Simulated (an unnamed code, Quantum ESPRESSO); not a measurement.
# Pt chain with one P atom in line: ballistic transmission, part 3 of 4

How well does the junction conduct in the ballistic limit? It is: Pt chain with one P atom in line.

Quantum ESPRESSO 7.5; plane-wave DFT, PBE, GBRV ultrasoft pseudopotentials; cross-check by the unnamed code with PAW datasets.

So far. Step 3 (The open system): The run is unpolarised; a magnetic state was not tried, may lie lower and would change T. Step 3 (The open system): At no point does T exceed the number of channels.

**4. The open system, with ewind = 2.0 and epsproj = 0.001**

Level of this step: transmission by pwcond, lead and junction from one cell; plane-wave DFT, PBE, GBRV ultrasoft pseudopotentials (Quantum ESPRESSO).

A sensitivity test on the input.

cond.w.in reads:

```
&inputcond
  outdir = './out'
  prefixt = 'scf'
  tran_file = 'cond.w.dat'
  bdl = 0.6400000000
  bds = 4.7498400000
  ikind = 1
  ewind = 2.0
  epsproj = 0.001
  nz1 = 7
  energy0 = 2.0
  denergy = -0.1
/
1
  0.00000000 0.00000000 1.00000000
41
```

Started as:

```sh
$ OMP_NUM_THREADS=1 mpirun -n 4 pwcond.x -in cond.w.in > cond.w.out
```

Log:

```text
[banner, memory and clock lines left out]
Program PWCOND v.7.5 starts
[citation notice left out]

[...]
./out/scf.save/

[...]
negative rho (up, down):  2.512E+00 0.000E+00
     Reading collected, re-writing distributed wavefunctions

===== INPUT FILE containing all the regions =====

     GEOMETRY:

     lattice parameter (alat)  =      14.1729  a.u.
     the volume                =   13522.5742 (a.u.)^3
     the cross section         =     200.8724 (a.u.)^2
     l of the unit cell        =       4.7498 (alat)
     number of atoms/cell      =           15
     number of atomic types    =            2

     crystal axes: (cart. coord. in units of alat)
               a(1) = (  1.0000  0.0000  0.0000 )
               a(2) = (  0.0000  1.0000  0.0000 )
               a(3) = (  0.0000  0.0000  4.7498 )

   Cartesian axes

     site n.     atom                  positions (alat units)
          1        Pt     tau(  1)=(  0.5000  0.5000  4.7498  )
          2        Pt     tau(  2)=(  0.5000  0.5000  0.3200  )
          3        Pt     tau(  3)=(  0.5000  0.5000  0.6400  )
          4        Pt     tau(  4)=(  0.5000  0.5000  0.9600  )
          5        Pt     tau(  5)=(  0.5000  0.5000  1.2800  )
          6        Pt     tau(  6)=(  0.5000  0.5000  1.6000  )
          7        Pt     tau(  7)=(  0.5000  0.5000  1.9200  )
          8        P      tau(  8)=(  0.5000  0.5000  2.2149  )
          9        Pt     tau(  9)=(  0.5000  0.5000  2.5098  )
         10        Pt     tau( 10)=(  0.5000  0.5000  2.8298  )
         11        Pt     tau( 11)=(  0.5000  0.5000  3.1498  )
         12        Pt     tau( 12)=(  0.5000  0.5000  3.4698  )
         13        Pt     tau( 13)=(  0.5000  0.5000  3.7898  )
         14        Pt     tau( 14)=(  0.5000  0.5000  4.1098  )
         15        Pt     tau( 15)=(  0.5000  0.5000  4.4298  )

     nr1s                      =           54
     nr2s                      =           54
     nr3s                      =          250
     nr1sx                     =           54
     nr2sx                     =           54
     nr3sx                     =          250
     nr1                       =           60
     nr2                       =           60
     nr3                       =          288
     nr1x                      =           60
     nr2x                      =           60
     nr3x                      =          288

 _______________________________
  Radii of nonlocal spheres:

     type       ibeta     ang. mom.          radius (alat units)
       Pt         1         0                    0.1753
       Pt         2         0                    0.1753
       Pt         3         1                    0.1753
       Pt         4         1                    0.1753
       Pt         5         2                    0.1753
       Pt         6         2                    0.1753
       P          1         0                    0.1062
       P          2         0                    0.1062
       P          3         1                    0.1062
       P          4         1                    0.1062
       P          5         2                    0.1062
       P          6         2                    0.1062
----- General information -----

--- T calc. with identical leads (ikind=1) ---

     nrx                       =           54
     nry                       =           54
     nz1                       =            7

     energy0               =         2.0E+00
     denergy               =        -1.0E-01
     nenergy               =         41
     ecut2d                =         3.4E+01
     ewind                 =         2.0E+00
     epsproj               =         1.0E-03

     number of k_|| points=    1
                       cryst. coord.
        k(    1) = (   0.0000000   0.0000000), wk =   1.0000000
----- Information about left/right lead -----

     nocros                   =           18
     noins                    =           18
     norb                     =           54
     norbf                    =          252
     nrz                      =           34

      iorb      type   ibeta   ang. mom.   m       position (alat)
        1        1       1        0        1   taunew(   1)=(  0.5000  0.5000  0.0000)
        2        1       2        0        1   taunew(   2)=(  0.5000  0.5000  0.0000)
[...]
54        1       6        2        5   taunew(  54)=(  0.5000  0.5000  0.6400)
    k slab    z(k)  z(k+1)     crossing(iorb=1,norb)
    1   0.0000 0.0188 0.0188   111111111111111111000000000000000000000000000000000000
    2   0.0188 0.0376 0.0188   111111111111111111000000000000000000000000000000000000
[...]
34   0.6212 0.6400 0.0188   000000000000000000000000000000000000111111111111111111
----- Information about scattering region -----

     noins                    =          216
     norb                     =          252
     norbf                    =          252
     nrz                      =          216

      iorb      type   ibeta   ang. mom.   m       position (alat)
        1        1       1        0        1   taunew(   1)=(  0.5000  0.5000 -0.0000)
        2        1       2        0        1   taunew(   2)=(  0.5000  0.5000 -0.0000)
[...]
252        1       6        2        5   taunew( 252)=(  0.5000  0.5000  4.1098)
 ngper, shell number =          545          70
 ngper, n2d =          545          58
---  E-Ef =    2.0000000  k =    0.0000000   0.0000000
---  ie =          1  ik =          1
 Nchannels of the left tip =            1
 Right moving states:
   k1(2pi/a)   k2(2pi/a)   E-Ef (eV)
  -0.2480881  -0.0000130   2.0000000
 Left moving states:
   k1(2pi/a)   k2(2pi/a)   E-Ef (eV)
   0.2480881  -0.0000130   2.0000000

 to transmit
 Band j to band i transmissions and reflections:
    j         i     |T_ij|^2    |R_ij|^2

    1 -->     1     0.56104     0.43896
   Total T_j, R_j =    0.56104  0.43896

E-Ef(ev), T(x2 spins) =    2.0000000   1.1220817
---  E-Ef =    1.9000000  k =    0.0000000   0.0000000
---  ie =          2  ik =          1
 Nchannels of the left tip =            1
 Right moving states:
   k1(2pi/a)   k2(2pi/a)   E-Ef (eV)
  -0.2545880  -0.0000131   1.9000000
 Left moving states:
   k1(2pi/a)   k2(2pi/a)   E-Ef (eV)
   0.2545880  -0.0000131   1.9000000

 to transmit
 Band j to band i transmissions and reflections:
    j         i     |T_ij|^2    |R_ij|^2

    1 -->     1     0.56480     0.43520
   Total T_j, R_j =    0.56480  0.43520

E-Ef(ev), T(x2 spins) =    1.9000000   1.1295941
---  E-Ef =    1.8000000  k =    0.0000000   0.0000000
---  ie =          3  ik =          1
 Nchannels of the left tip =            1
 Right moving states:
   k1(2pi/a)   k2(2pi/a)   E-Ef (eV)
  -0.2611467  -0.0000132   1.8000000
 Left moving states:
   k1(2pi/a)   k2(2pi/a)   E-Ef (eV)
   0.2611467  -0.0000132   1.8000000

 to transmit
 Band j to band i transmissions and reflections:
    j         i     |T_ij|^2    |R_ij|^2

    1 -->     1     0.56845     0.43155
   Total T_j, R_j =    0.56845  0.43155

E-Ef(ev), T(x2 spins) =    1.8000000   1.1368941
[... further energies and points left out ...]
---  E-Ef =   -1.8000000  k =    0.0000000   0.0000000
---  ie =         39  ik =          1
 Nchannels of the left tip =            3
 Right moving states:
   k1(2pi/a)   k2(2pi/a)   E-Ef (eV)
  -0.4288958  -0.0000117  -1.8000000
  -0.4668551  -0.0000045  -1.8000000
  -0.4668551  -0.0000045  -1.8000000
 Left moving states:
   k1(2pi/a)   k2(2pi/a)   E-Ef (eV)
   0.4288956  -0.0000117  -1.8000000
   0.4668551  -0.0000045  -1.8000000
   0.4668551  -0.0000045  -1.8000000

 to transmit
 Band j to band i transmissions and reflections:
    j         i     |T_ij|^2    |R_ij|^2

    1 -->     1     0.98713     0.01288
    1 -->     2     0.00000     0.00000
    1 -->     3     0.00000     0.00000
   Total T_j, R_j =    0.98713  0.01288

    2 -->     1     0.00000     0.00000
    2 -->     2     0.60684     0.00344
    2 -->     3     0.00000     0.38972
   Total T_j, R_j =    0.60684  0.39316

    3 -->     1     0.00000     0.00000
    3 -->     2     0.00000     0.38972
    3 -->     3     0.60684     0.00344
   Total T_j, R_j =    0.60684  0.39316

E-Ef(ev), T(x2 spins) =   -1.8000000   4.4016082
---  E-Ef =   -1.9000000  k =    0.0000000   0.0000000
---  ie =         40  ik =          1
 Nchannels of the left tip =            3
 Right moving states:
   k1(2pi/a)   k2(2pi/a)   E-Ef (eV)
  -0.4367693  -0.0000119  -1.9000000
  -0.4821531  -0.0000044  -1.9000000
  -0.4821531  -0.0000044  -1.9000000
 Left moving states:
   k1(2pi/a)   k2(2pi/a)   E-Ef (eV)
   0.4367691  -0.0000119  -1.9000000
   0.4821532  -0.0000044  -1.9000000
   0.4821532  -0.0000044  -1.9000000

 to transmit
 Band j to band i transmissions and reflections:
    j         i     |T_ij|^2    |R_ij|^2

    1 -->     1     0.98039     0.01962
    1 -->     2     0.00000     0.00000
    1 -->     3     0.00000     0.00000
   Total T_j, R_j =    0.98039  0.01962

    2 -->     1     0.00000     0.00000
    2 -->     2     0.62838     0.00269
    2 -->     3     0.00000     0.36894
   Total T_j, R_j =    0.62838  0.37162

    3 -->     1     0.00000     0.00000
    3 -->     2     0.00000     0.36894
    3 -->     3     0.62838     0.00269
   Total T_j, R_j =    0.62838  0.37162

E-Ef(ev), T(x2 spins) =   -1.9000000   4.4742716
---  E-Ef =   -2.0000000  k =    0.0000000   0.0000000
---  ie =         41  ik =          1
 Nchannels of the left tip =            3
 Right moving states:
   k1(2pi/a)   k2(2pi/a)   E-Ef (eV)
  -0.4445533  -0.0000121  -2.0000000
  -0.4980700  -0.0000044  -2.0000000
  -0.4980700  -0.0000044  -2.0000000
 Left moving states:
   k1(2pi/a)   k2(2pi/a)   E-Ef (eV)
   0.4445531  -0.0000121  -2.0000000
   0.4980702  -0.0000044  -2.0000000
   0.4980702  -0.0000044  -2.0000000

 to transmit
 Band j to band i transmissions and reflections:
    j         i     |T_ij|^2    |R_ij|^2

    1 -->     1     0.97303     0.02697
    1 -->     2     0.00000     0.00000
    1 -->     3     0.00000     0.00000
   Total T_j, R_j =    0.97303  0.02697

    2 -->     1     0.00000     0.00000
    2 -->     2     0.64811     0.00080
    2 -->     3     0.00000     0.35109
   Total T_j, R_j =    0.64811  0.35189

    3 -->     1     0.00000     0.00000
    3 -->     2     0.00000     0.35109
    3 -->     3     0.64811     0.00080
   Total T_j, R_j =    0.64811  0.35189

E-Ef(ev), T(x2 spins) =   -2.0000000   4.5385101
   T_tot     2.00000      0.11221E+01
   T_tot     1.90000      0.11296E+01
   T_tot     1.80000      0.11369E+01
   T_tot     1.70000      0.11441E+01
   T_tot     1.60000      0.11512E+01
   T_tot     1.50000      0.11585E+01
   T_tot     1.40000      0.11661E+01
   T_tot     1.30000      0.11744E+01
   T_tot     1.20000      0.11839E+01
   T_tot     1.10000      0.11953E+01
   T_tot     1.00000      0.12095E+01
   T_tot     0.90000      0.12282E+01
   T_tot     0.80000      0.14762E+01
   T_tot     0.70000      0.20793E+01
   T_tot     0.60000      0.26110E+01
   T_tot     0.50000      0.31653E+01
   T_tot     0.40000      0.37342E+01
   T_tot     0.30000      0.43534E+01
   T_tot     0.20000      0.45996E+01
   T_tot     0.10000      0.46574E+01
   T_tot    -0.00000      0.46229E+01
   T_tot    -0.10000      0.45790E+01
   T_tot    -0.20000      0.45114E+01
   T_tot    -0.30000      0.44309E+01
   T_tot    -0.40000      0.43642E+01
   T_tot    -0.50000      0.43239E+01
   T_tot    -0.60000      0.43858E+01
   T_tot    -0.70000      0.44146E+01
   T_tot    -0.80000      0.44549E+01
   T_tot    -0.90000      0.44935E+01
   T_tot    -1.00000      0.44871E+01
   T_tot    -1.10000      0.44779E+01
   T_tot    -1.20000      0.44294E+01
   T_tot    -1.30000      0.43941E+01
   T_tot    -1.40000      0.43731E+01
   T_tot    -1.50000      0.43537E+01
   T_tot    -1.60000      0.43546E+01
   T_tot    -1.70000      0.43660E+01
   T_tot    -1.80000      0.44016E+01
   T_tot    -1.90000      0.44743E+01
   T_tot    -2.00000      0.45385E+01

[...]
```

The changed values were drawn from a wide range, not chosen for quality; the comparison shows what they did here together.

Beside the run it was changed from:

| quantity | this run | unchanged run | difference |
| --- | --- | --- | --- |
| transmission at the Fermi level, one spin | 2.311 | 2.326 | -0.015 |
| lead channels at the Fermi level, one spin | 4 | 4 | 0 |

Over all energies T moves by up to 0.11, at 0.8 eV, where the two runs count unlike lead channels.

The physical values in this table move by up to 0.63 %.

(Continued in part 4 of 4.)

[Logs are printed without paths, hosts, clocks, repeated set-up lines and the standing remarks that a program may print on its own settings, such as how far it seeks lower states.]

[Hosts, paths, dates, database ids (printed as entryN), source tags and the programs' standing remarks are cut or masked in the printed files.]

[Maps of the electrostatic potential energy from the unnamed code leave out the sawtooth potential of an applied field or a dipole correction, so their vacuum need not be flat; planar profiles and work functions include it.]
